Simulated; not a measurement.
## Superlattices: InGaSbAs by DFT and G0W0

How does the period move the gap in InGaSbAs, and do the levels of theory agree on it?

Calculated with an electronic-structure code; PBEsol, HSE06 and G0W0, plane waves, PAW.

Most raw output is cut from this account.

The structure was built from a prototype and need not be the compound's stable phase.

In doubt: masses and optical values from hybrid runs of this build are listed as unsure, which bears on the screening that GW takes from such a start.

### Step 1. Set-up

It takes space group Pmm2 (No. 25, orthorhombic). Conventional cell: a = 4.285 Å, b = 4.327 Å, c = 6.121 Å, α = 90.00°, β = 90.00°, γ = 90.00°. In has 2 As at 2.64 Å and 2 Sb at 2.78 Å nearest. As has 2 Ga at 2.52 Å and 2 In at 2.64 Å nearest. Nearest to Ga lie 2 As at 2.52 Å and 2 Sb at 2.64 Å. Nearest to Sb lie 2 Ga at 2.64 Å and 2 In at 2.78 Å. It derives from InAs. Farther neighbours are not listed.

Coordinates:

```cif
data_structure
_symmetry_space_group_name_H-M 'Pmm2'
_symmetry_Int_Tables_number 25
_cell_length_a 4.2852
_cell_length_b 4.3274
_cell_length_c 6.1214
_cell_angle_alpha 90.000
_cell_angle_beta 90.000
_cell_angle_gamma 90.000
_cell_volume 113.51
loop_
_atom_site_label
_atom_site_type_symbol
_atom_site_symmetry_multiplicity
_atom_site_Wyckoff_symbol
_atom_site_fract_x
_atom_site_fract_y
_atom_site_fract_z
_atom_site_occupancy
In1 In 1 a 0.00000 0.00000 0.85788 1
As1 As 1 b 0.00000 0.50000 0.60976 1
Ga1 Ga 1 d 0.50000 0.50000 0.39248 1
Sb1 Sb 1 c 0.50000 0.00000 0.14662 1
```

The structure was relaxed with PBEsol. The runs that relaxed it are not among those shown. Spin-orbit coupling is left out unless a step names it. The default PAW set here is soft_2. Its files were made with PBE.

### Step 2. InGaSbAs, (InAs)1(GaSb)1 along [001]: PBEsol

The cheap functional maps the bands first; the places of the edges decide which points the dearer methods must see.

This step: DFT, PBEsol, plane waves, PAW.

input.yaml reads:

```yaml
crystal:
  lattice:
    - [4.3273715747, 0.0, 0.0]
    - [0.0, 4.2852318524, 0.0]
    - [0.0, 0.0, 6.1213894151]
  atoms:
    - { symbol: In, position: [0.0, 0.0, 0.1421160054] }
    - { symbol: As, position: [0.5, 0.0, 0.3902374247] }
    - { symbol: Ga, position: [0.5, 0.5, 0.6075232557] }
    - { symbol: Sb, position: [0.0, 0.5, 0.8533768713] }
kpoints:
  mp_grid: { grid: [6, 6, 4] }
  band_path:
    path:
      - [[0.0, 0.0, 0.0], [0.5, 0.0, 0.0], [0.5, 0.5, 0.0], [0.0, 0.5, 0.0], [0.0, 0.0, 0.0], [0.0, 0.0, 0.5], [0.5, 0.0, 0.5], [0.5, 0.5, 0.5], [0.0, 0.5, 0.5], [0.0, 0.0, 0.5]]
      - [[0.5, 0.0, 0.0], [0.5, 0.0, 0.5]]
      - [[0.0, 0.5, 0.0], [0.0, 0.5, 0.5]]
      - [[0.5, 0.5, 0.0], [0.5, 0.5, 0.5]]
    npoints: 10
hamiltonian:
  xc: pbesol
scf:
  occupations: { method: fermi_dirac, width: 0.02 }
  n_extra_bands: 5
output:
  eigenvalues: true
  write_density: true
  write_potential: true
  elf: true
  volumetric_format: npy
```

Started as:

```console
$ dft run input.yaml --threads 3 --pin off --max-ram 92160MiB --backend cuda --events-out ev --progress --plain --runs-dir out --devices 1 --max-vram 13GiB  # rebuilt from the run's record
```

Wall time 12 s (1 × NVIDIA H100 80GB HBM3 (shared by 6 runs) with 3 threads of AMD EPYC 7R13 (Zen 3), shared host); peak memory 0.99 GiB.

Numbers from this step:

- filled bands: 28
- gap: -0.1985 eV
- valence top at: k = (0.050, 0.000, 0.000)
- conduction bottom at: U
- least direct gap: 0.03689 eV

At this level the bands touch or overlap.

The electronic bands at the labelled points (eV, zero at the top of the highest nominally filled band):

| point | band 25 | band 26 | band 27 | band 28 | band 29 | band 30 | band 31 | band 32 |
| --- | --- | --- | --- | --- | --- | --- | --- | --- |
| Γ | -2.71 | -0.65 | -0.26 | -0.21 | 0.01 | 1.07 | 1.45 | 3.10 |
| halfway | -3.24 | -2.44 | -1.44 | -0.20 | 0.76 | 2.31 | 3.29 | 3.55 |
| X | -3.40 | -3.04 | -1.98 | -0.60 | 1.16 | 3.01 | 4.10 | 4.12 |
| halfway | -3.05 | -2.90 | -2.78 | -1.96 | 1.90 | 2.26 | 2.29 | 2.71 |
| S | -2.78 | -2.75 | -2.49 | -2.45 | 0.97 | 1.01 | 1.23 | 1.37 |
| halfway | -3.03 | -2.85 | -2.44 | -2.42 | 1.97 | 2.02 | 2.54 | 2.64 |
| Y | -3.29 | -3.11 | -1.52 | -1.23 | 1.94 | 2.02 | 4.21 | 4.35 |
| halfway | -2.92 | -2.33 | -1.42 | -0.48 | 1.33 | 1.44 | 3.20 | 3.52 |
| Γ | -2.71 | -0.65 | -0.26 | -0.21 | 0.01 | 1.07 | 1.45 | 3.10 |
| halfway | -2.50 | -2.31 | -0.79 | -0.52 | 0.84 | 1.29 | 2.03 | 2.75 |
| Z | -2.33 | -2.07 | -1.48 | -1.04 | 1.13 | 1.45 | 2.35 | 3.08 |
| halfway | -2.15 | -1.96 | -1.74 | -0.78 | 0.99 | 2.19 | 3.25 | 3.44 |
| U | -1.95 | -1.31 | -1.24 | -0.46 | -0.20 | 1.05 | 3.54 | 3.86 |
| halfway | -3.47 | -2.67 | -1.97 | -1.94 | 1.88 | 2.58 | 3.37 | 3.54 |
| R | -3.41 | -3.28 | -3.21 | -3.17 | 3.57 | 3.62 | 3.84 | 4.15 |
| halfway | -3.21 | -3.09 | -1.97 | -1.93 | 2.03 | 2.37 | 3.49 | 3.52 |
| T | -1.46 | -1.28 | -1.24 | -1.17 | 0.16 | 0.48 | 3.80 | 3.86 |
| halfway | -2.06 | -1.82 | -1.66 | -1.31 | 1.42 | 1.67 | 3.21 | 3.56 |
| Z | -2.33 | -2.07 | -1.48 | -1.04 | 1.13 | 1.45 | 2.35 | 3.08 |
| jump to X | -3.40 | -3.04 | -1.98 | -0.60 | 1.16 | 3.01 | 4.10 | 4.12 |
| halfway | -2.36 | -2.33 | -1.96 | -0.53 | 0.70 | 2.17 | 3.57 | 3.96 |
| U | -1.95 | -1.31 | -1.24 | -0.46 | -0.20 | 1.05 | 3.54 | 3.86 |
| jump to Y | -3.29 | -3.11 | -1.52 | -1.23 | 1.94 | 2.02 | 4.21 | 4.35 |
| halfway | -2.40 | -2.28 | -1.49 | -1.20 | 1.28 | 1.41 | 3.69 | 3.85 |
| T | -1.46 | -1.28 | -1.24 | -1.17 | 0.16 | 0.48 | 3.80 | 3.86 |
| jump to S | -2.78 | -2.75 | -2.49 | -2.45 | 0.97 | 1.01 | 1.23 | 1.37 |

### Step 3. InGaSbAs, (InAs)1(GaSb)1 along [001]: HSE06

The screened hybrid is the usual rung above semilocal functionals: a quarter of exact exchange, cut off beyond a few ångström.

This step: DFT, HSE06, plane waves, PAW.

input.yaml reads:

```yaml
crystal:
  lattice:
    - [4.3273715747, 0.0, 0.0]
    - [0.0, 4.2852318524, 0.0]
    - [0.0, 0.0, 6.1213894151]
  atoms:
    - { symbol: In, position: [0.0, 0.0, 0.1421160054] }
    - { symbol: As, position: [0.5, 0.0, 0.3902374247] }
    - { symbol: Ga, position: [0.5, 0.5, 0.6075232557] }
    - { symbol: Sb, position: [0.0, 0.5, 0.8533768713] }
kpoints:
  mp_grid: { grid: [4, 4, 4] }
hamiltonian:
  xc: hse06
scf:
  occupations: { method: fermi_dirac, width: 0.03 }
  n_extra_bands: 5
output:
  eigenvalues: true
```

It took 36 s on 1 × NVIDIA H100 80GB HBM3 (shared by 6 runs) with 3 threads; peak memory 1.4 GiB.

This step gave:

```yaml
gap: 0.1899 eV
valence_top_at: k = Γ
conduction_bottom_at: k = Γ
least_direct_gap: 0.1899 eV
exact_exchange_fraction: 0.25
```

The gap stands +0.39 eV against PBEsol, and the conduction bottom moves to Γ.

### Step 4. InGaSbAs, (InAs)2(GaSb)2 along [001]: PBEsol

This step: DFT, PBEsol, plane waves, PAW.

input.yaml reads:

```yaml
crystal:
  lattice:
    - [4.3259193313, 0.0, 0.0]
    - [0.0, 4.3033681259, 0.0]
    - [0.0, 0.0, 12.2008234205]
  atoms:
    - { symbol: In, position: [0.0, 0.0, 0.0697794499] }
    - { symbol: As, position: [0.5, 0.0, 0.1933539563] }
    - { symbol: In, position: [0.5, 0.5, 0.3186567334] }
    - { symbol: As, position: [0.0, 0.5, 0.4433790413] }
    - { symbol: Ga, position: [0.0, 0.0, 0.5514563323] }
    - { symbol: Sb, position: [0.5, 0.0, 0.6760128866] }
    - { symbol: Ga, position: [0.5, 0.5, 0.8017937515] }
    - { symbol: Sb, position: [0.0, 0.5, 0.9253285199] }
kpoints:
  mp_grid: { grid: [6, 6, 2] }
  band_path:
    path:
      - [[0.0, 0.0, 0.0], [0.5, 0.0, 0.0], [0.5, 0.5, 0.0], [0.0, 0.5, 0.0], [0.0, 0.0, 0.0], [0.0, 0.0, 0.5], [0.5, 0.0, 0.5], [0.5, 0.5, 0.5], [0.0, 0.5, 0.5], [0.0, 0.0, 0.5]]
      - [[0.5, 0.0, 0.0], [0.5, 0.0, 0.5]]
      - [[0.0, 0.5, 0.0], [0.0, 0.5, 0.5]]
      - [[0.5, 0.5, 0.0], [0.5, 0.5, 0.5]]
    npoints: 10
hamiltonian:
  xc: pbesol
scf:
  occupations: { method: fermi_dirac, width: 0.02 }
  n_extra_bands: 6
output:
  eigenvalues: true
  write_density: true
  write_potential: true
  elf: true
  volumetric_format: npy
```

Wall time 18 s (1 × NVIDIA H100 80GB HBM3 (shared by 6 runs) with 3 threads); peak memory 1.2 GiB.

Numbers from this step:

```
gap                  : 9.78e-4 eV
valence top at       : k = (0.050, 0.000, 0.000)
conduction bottom at : k = (0.000, 0.000, 0.050)
least direct gap     : 0.05261 eV
```

At this level the bands touch or overlap.

The electronic bands at the labelled points (eV, zero at the top of the highest nominally filled band):

| point | band 53 | band 54 | band 55 | band 56 | band 57 | band 58 | band 59 | band 60 |
| --- | --- | --- | --- | --- | --- | --- | --- | --- |
| Γ | -1.66 | -0.50 | -0.21 | -0.17 | 0.01 | 0.98 | 1.01 | 1.65 |
| halfway | -1.54 | -1.43 | -1.39 | -0.19 | 0.90 | 1.49 | 1.59 | 2.13 |
| X | -1.24 | -1.24 | -1.14 | -0.55 | 0.18 | 0.44 | 2.07 | 2.16 |
| halfway | -2.43 | -2.23 | -1.92 | -1.91 | 1.99 | 2.07 | 2.25 | 2.45 |
| S | -2.61 | -2.60 | -2.59 | -2.58 | 1.11 | 1.15 | 1.18 | 1.24 |
| halfway | -2.42 | -2.42 | -1.94 | -1.92 | 2.05 | 2.10 | 2.26 | 2.28 |
| Y | -1.24 | -1.22 | -1.20 | -1.17 | 0.36 | 0.37 | 2.00 | 2.00 |
| halfway | -1.57 | -1.51 | -1.36 | -0.44 | 1.28 | 1.43 | 1.52 | 1.76 |
| Γ | -1.66 | -0.50 | -0.21 | -0.17 | 0.01 | 0.98 | 1.01 | 1.65 |
| halfway | -1.32 | -1.31 | -0.33 | -0.13 | 0.51 | 0.91 | 1.11 | 1.55 |
| Z | -1.10 | -1.01 | -0.58 | -0.30 | 0.82 | 0.89 | 1.42 | 1.59 |
| halfway | -1.10 | -0.85 | -0.79 | -0.30 | 0.35 | 1.04 | 1.49 | 2.09 |
| U | -1.96 | -1.37 | -1.15 | -0.55 | 0.78 | 1.44 | 1.46 | 1.96 |
| halfway | -2.20 | -2.10 | -1.96 | -1.80 | 1.41 | 1.61 | 1.72 | 2.00 |
| R | -2.91 | -2.89 | -2.86 | -2.82 | 1.87 | 1.92 | 2.01 | 2.03 |
| halfway | -2.11 | -2.09 | -1.97 | -1.94 | 1.46 | 1.64 | 1.72 | 1.89 |
| T | -1.45 | -1.42 | -1.21 | -1.17 | 1.30 | 1.31 | 1.47 | 1.50 |
| halfway | -1.00 | -0.93 | -0.67 | -0.66 | 0.51 | 0.99 | 1.53 | 1.72 |
| Z | -1.10 | -1.01 | -0.58 | -0.30 | 0.82 | 0.89 | 1.42 | 1.59 |
| jump to X | -1.24 | -1.24 | -1.14 | -0.55 | 0.18 | 0.44 | 2.07 | 2.16 |
| halfway | -1.62 | -1.38 | -1.15 | -0.55 | 0.49 | 0.81 | 1.92 | 2.08 |
| U | -1.96 | -1.37 | -1.15 | -0.55 | 0.78 | 1.44 | 1.46 | 1.96 |
| jump to Y | -1.24 | -1.22 | -1.20 | -1.17 | 0.36 | 0.37 | 2.00 | 2.00 |
| halfway | -1.45 | -1.43 | -1.21 | -1.17 | 0.74 | 0.75 | 1.86 | 1.86 |
| T | -1.45 | -1.42 | -1.21 | -1.17 | 1.30 | 1.31 | 1.47 | 1.50 |
| jump to S | -2.61 | -2.60 | -2.59 | -2.58 | 1.11 | 1.15 | 1.18 | 1.24 |

The structure is orthorhombic, space group Pmm2 (No. 25). Conventional cell: a = 4.303 Å, b = 4.326 Å, c = 12.201 Å, α = 90.00°, β = 90.00°, γ = 90.00°. Nearest to In lie 2 As at 2.64 Å and 2 Sb at 2.78 Å. Nearest to As lie 4 In at 2.64 Å. Nearest to In lie 4 As at 2.64 Å. Nearest to As lie 2 Ga at 2.52 Å and 2 In at 2.64 Å. Nearest to Ga lie 2 As at 2.52 Å and 2 Sb at 2.64 Å. Nearest to Sb lie 4 Ga at 2.64 Å. It derives from InAs. Farther neighbours are not listed.

The structure was relaxed with PBEsol.

### Step 5. InGaSbAs, (InAs)2(GaSb)2 along [001]: HSE06

This step: DFT, HSE06, plane waves, PAW.

input.yaml reads:

```yaml
crystal:
  lattice:
    - [4.3259193313, 0.0, 0.0]
    - [0.0, 4.3033681259, 0.0]
    - [0.0, 0.0, 12.2008234205]
  atoms:
    - { symbol: In, position: [0.0, 0.0, 0.0697794499] }
    - { symbol: As, position: [0.5, 0.0, 0.1933539563] }
    - { symbol: In, position: [0.5, 0.5, 0.3186567334] }
    - { symbol: As, position: [0.0, 0.5, 0.4433790413] }
    - { symbol: Ga, position: [0.0, 0.0, 0.5514563323] }
    - { symbol: Sb, position: [0.5, 0.0, 0.6760128866] }
    - { symbol: Ga, position: [0.5, 0.5, 0.8017937515] }
    - { symbol: Sb, position: [0.0, 0.5, 0.9253285199] }
kpoints:
  mp_grid: { grid: [4, 4, 2] }
hamiltonian:
  xc: hse06
scf:
  occupations: { method: fermi_dirac, width: 0.03 }
  n_extra_bands: 6
output:
  eigenvalues: true
```

Wall time 43 s (1 × NVIDIA H100 80GB HBM3 (shared by 6 runs) with 3 threads); peak memory 1.7 GiB.

Numbers from this step:

* gap: 0.2935 eV
* valence top at: k = Γ
* conduction bottom at: k = Γ
* least direct gap: 0.2935 eV

The gap stands +0.29 eV against PBEsol.

### Step 6. InGaSbAs, (InAs)3(GaSb)3 along [001]: PBEsol

This step: DFT, PBEsol, plane waves, PAW.

input.yaml reads:

```yaml
crystal:
  lattice:
    - [4.3244176376, 0.0, 0.0]
    - [0.0, 4.3081066435, 0.0]
    - [0.0, 0.0, 18.2789629918]
  atoms:
    - { symbol: In, position: [0.0, 0.0, 0.0456762845] }
    - { symbol: As, position: [0.5, 0.0, 0.1282157335] }
    - { symbol: In, position: [0.5, 0.5, 0.2117598197] }
    - { symbol: As, position: [0.0, 0.5, 0.2943052575] }
    - { symbol: In, position: [0.0, 0.0, 0.3775476629] }
    - { symbol: As, position: [0.5, 0.0, 0.4609264676] }
    - { symbol: Ga, position: [0.5, 0.5, 0.5328379677] }
    - { symbol: Sb, position: [0.0, 0.5, 0.6160493881] }
    - { symbol: Ga, position: [0.0, 0.0, 0.6996675144] }
    - { symbol: Sb, position: [0.5, 0.0, 0.7829389936] }
    - { symbol: Ga, position: [0.5, 0.5, 0.8669398482] }
    - { symbol: Sb, position: [0.0, 0.5, 0.9494028476] }
kpoints:
  mp_grid: { grid: [6, 6, 2] }
  band_path:
    path:
      - [[0.0, 0.0, 0.0], [0.5, 0.0, 0.0], [0.5, 0.5, 0.0], [0.0, 0.5, 0.0], [0.0, 0.0, 0.0], [0.0, 0.0, 0.5], [0.5, 0.0, 0.5], [0.5, 0.5, 0.5], [0.0, 0.5, 0.5], [0.0, 0.0, 0.5]]
      - [[0.5, 0.0, 0.0], [0.5, 0.0, 0.5]]
      - [[0.0, 0.5, 0.0], [0.0, 0.5, 0.5]]
      - [[0.5, 0.5, 0.0], [0.5, 0.5, 0.5]]
    npoints: 10
hamiltonian:
  xc: pbesol
scf:
  occupations: { method: fermi_dirac, width: 0.02 }
  n_extra_bands: 8
output:
  eigenvalues: true
  write_density: true
  write_potential: true
  elf: true
  volumetric_format: npy
```

Elapsed: 14 s, on 1 × NVIDIA H100 80GB HBM3 (shared by 6 runs) with 3 threads; peak memory 1.4 GiB; 23 s of CPU time.

This step gave:

| Item | Value |
| --- | --- |
| gap | -0.001629 eV |
| valence top at | k = (0.050, 0.000, 0.000) |
| conduction bottom at | k = (0.000, 0.000, 0.100) |
| least direct gap | 0.05046 eV |

At this level the bands touch or overlap.

The cell holds 12 atoms: 3 In, 3 As, 3 Ga and 3 Sb. Its edges and angles: a = 4.324 Å, b = 4.308 Å, c = 18.279 Å, α = 90.0°, β = 90.0°, γ = 90.0°. It derives from InAs. Regions: InAs, 6 atoms (3 In and 3 As); GaSb, 6 atoms (3 Ga and 3 Sb). The structure's axis is c.

The structure was relaxed with PBEsol.

### Step 7. InGaSbAs, (InAs)3(GaSb)3 along [001]: G0W0

G0W0 replaces the xc potential by the self-energy, built once from these orbitals. Only a window of levels is corrected, while the sums run over the empty bands that the input names.

This step: G0W0 on HSE06, plane waves, PAW.

input.yaml reads:

```yaml
crystal:
  lattice:
    - [4.3244176376, 0.0, 0.0]
    - [0.0, 4.3081066435, 0.0]
    - [0.0, 0.0, 18.2789629918]
  atoms:
    - { symbol: In, position: [0.0, 0.0, 0.0456762845] }
    - { symbol: As, position: [0.5, 0.0, 0.1282157335] }
    - { symbol: In, position: [0.5, 0.5, 0.2117598197] }
    - { symbol: As, position: [0.0, 0.5, 0.2943052575] }
    - { symbol: In, position: [0.0, 0.0, 0.3775476629] }
    - { symbol: As, position: [0.5, 0.0, 0.4609264676] }
    - { symbol: Ga, position: [0.5, 0.5, 0.5328379677] }
    - { symbol: Sb, position: [0.0, 0.5, 0.6160493881] }
    - { symbol: Ga, position: [0.0, 0.0, 0.6996675144] }
    - { symbol: Sb, position: [0.5, 0.0, 0.7829389936] }
    - { symbol: Ga, position: [0.5, 0.5, 0.8669398482] }
    - { symbol: Sb, position: [0.0, 0.5, 0.9494028476] }
kpoints:
  mp_grid: { grid: [4, 4, 2] }
hamiltonian:
  xc: hse06
scf:
  occupations: { method: fixed }
gw:
  n_empty_bands: 595
  ecut_chi: 84
  qp_bands: [v4, c4]
  qp_kpoints: band_edges
  screening: { model: contour_deformation }
```

It took 4.6 min on 1 × NVIDIA H100 80GB HBM3 (shared by 6 runs) with 3 threads; peak memory 5.2 GiB; 6.8 min of CPU time.

This step gave:

```yaml
bands_summed: 679
rpa_eps_infinity_on_this_mesh_eigenvalues: 35.75, 44.31, 109.1
plane_waves_in_the_screening_matrix: 595
g0w0_gap_on_the_mesh: 0.5106 eV
k_of_the_valence_top: 0, 0, 0
k_of_the_conduction_bottom: 0, 0, 0
starting_gap_on_the_mesh: 0.3228 eV
least_direct_g0w0_gap_on_the_computed_points: 0.5106 eV
```

The gap on the mesh goes from 0.32 eV to 0.51 eV, a correction of +0.19 eV. Between the two edge states, bare exchange in place of the xc potential would open the gap by 4.21 eV, and correlation takes back 4.03 eV.

### Step 8. InGaSbAs, (InAs)3(GaSb)3 along [001]: HSE06

This step: DFT, HSE06, plane waves, PAW.

Changes to input.yaml since step 7:

```diff
@@ -23,8 +23,9 @@
 scf:
-  occupations: { method: fixed }
-gw:
-  n_empty_bands: 595
-  ecut_chi: 84
-  qp_bands: [v4, c4]
-  qp_kpoints: band_edges
-  screening: { model: contour_deformation }
+  occupations: { method: fermi_dirac, width: 0.03 }
+  n_extra_bands: 8
+output:
+  eigenvalues: true
+  write_density: true
+  write_potential: true
+  elf: true
+  volumetric_format: npy
```

Elapsed: 54 s, on 1 × NVIDIA H100 80GB HBM3 (shared by 6 runs) with 3 threads; peak memory 2.3 GiB; 64 s of CPU time.

This step gave:

```
gap                  : 0.3226 eV
valence top at       : k = Γ
conduction bottom at : k = Γ
least direct gap     : 0.3226 eV
```

The gap stands +0.32 eV against PBEsol.

### Step 9. InGaSbAs, (InAs)4(GaSb)4 along [001]: PBEsol

This step: DFT, PBEsol, plane waves, PAW.

input.yaml reads:

```yaml
crystal:
  lattice:
    - [4.3242843625, 0.0, 0.0]
    - [0.0, 4.311558158, 0.0]
    - [0.0, 0.0, 24.3508292488]
  atoms:
    - { symbol: In, position: [0.0, 0.0, 0.0336366877] }
    - { symbol: As, position: [0.5, 0.0, 0.0956110235] }
    - { symbol: In, position: [0.5, 0.5, 0.1582505187] }
    - { symbol: As, position: [0.0, 0.5, 0.2202175609] }
    - { symbol: In, position: [0.0, 0.0, 0.2826697425] }
    - { symbol: As, position: [0.5, 0.0, 0.3447045049] }
    - { symbol: In, position: [0.5, 0.5, 0.4070319625] }
    - { symbol: As, position: [0.0, 0.5, 0.469649297] }
    - { symbol: Ga, position: [0.0, 0.0, 0.5235295982] }
    - { symbol: Sb, position: [0.5, 0.0, 0.5860242242] }
    - { symbol: Ga, position: [0.5, 0.5, 0.6486489668] }
    - { symbol: Sb, position: [0.0, 0.5, 0.7112173483] }
    - { symbol: Ga, position: [0.0, 0.0, 0.7740534395] }
    - { symbol: Sb, position: [0.5, 0.0, 0.8365281804] }
    - { symbol: Ga, position: [0.5, 0.5, 0.8995411687] }
    - { symbol: Sb, position: [0.0, 0.5, 0.9614606755] }
kpoints:
  mp_grid: { grid: [6, 6, 2] }
  band_path:
    path:
      - [[0.0, 0.0, 0.0], [0.5, 0.0, 0.0], [0.5, 0.5, 0.0], [0.0, 0.5, 0.0], [0.0, 0.0, 0.0], [0.0, 0.0, 0.5], [0.5, 0.0, 0.5], [0.5, 0.5, 0.5], [0.0, 0.5, 0.5], [0.0, 0.0, 0.5]]
      - [[0.5, 0.0, 0.0], [0.5, 0.0, 0.5]]
      - [[0.0, 0.5, 0.0], [0.0, 0.5, 0.5]]
      - [[0.5, 0.5, 0.0], [0.5, 0.5, 0.5]]
    npoints: 10
hamiltonian:
  xc: pbesol
scf:
  occupations: { method: fermi_dirac, width: 0.02 }
  n_extra_bands: 9
output:
  eigenvalues: true
  write_density: true
  write_potential: true
  elf: true
  volumetric_format: npy
```

It took 10 s on 1 × NVIDIA H100 80GB HBM3 (shared by 6 runs) with 3 threads; peak memory 1.7 GiB; 19 s of CPU time.

Numbers from this step:

```yaml
gap: -6.46e-4 eV
valence_top_at: k = (0.050, 0.000, 0.000)
conduction_bottom_at: k = (0.000, 0.000, 0.150)
least_direct_gap: 0.01164 eV
```

At this level the bands touch or overlap.

The cell holds 16 atoms: 4 In, 4 As, 4 Ga and 4 Sb. Cell: a = 4.324 Å, b = 4.312 Å, c = 24.351 Å, α = 90.0°, β = 90.0°, γ = 90.0°. It derives from InAs. Regions: InAs, 8 atoms (4 In and 4 As); GaSb, 8 atoms (4 Ga and 4 Sb). The structure's axis is c.

The structure was relaxed with PBEsol.

(Part 1 of 2 ends here.)

[Paths, hosts, dates, memory and timing lines, banners, echoed tables and standing remarks are left out of the program output.]

[Logs are printed without paths, hosts, clocks, repeated set-up lines and the standing remarks that a program may print on its own settings, such as how far it seeks lower states.]

[Runs of the session that timed out or met a known fault of the program may be left out.]

[Cells called generated may have been cut or substituted from an entry of the Crystallography Open Database or the Materials Project.]

[Hosts, paths, dates, database ids (printed as entryN), source tags and the programs' standing remarks are cut or masked in the printed files.]
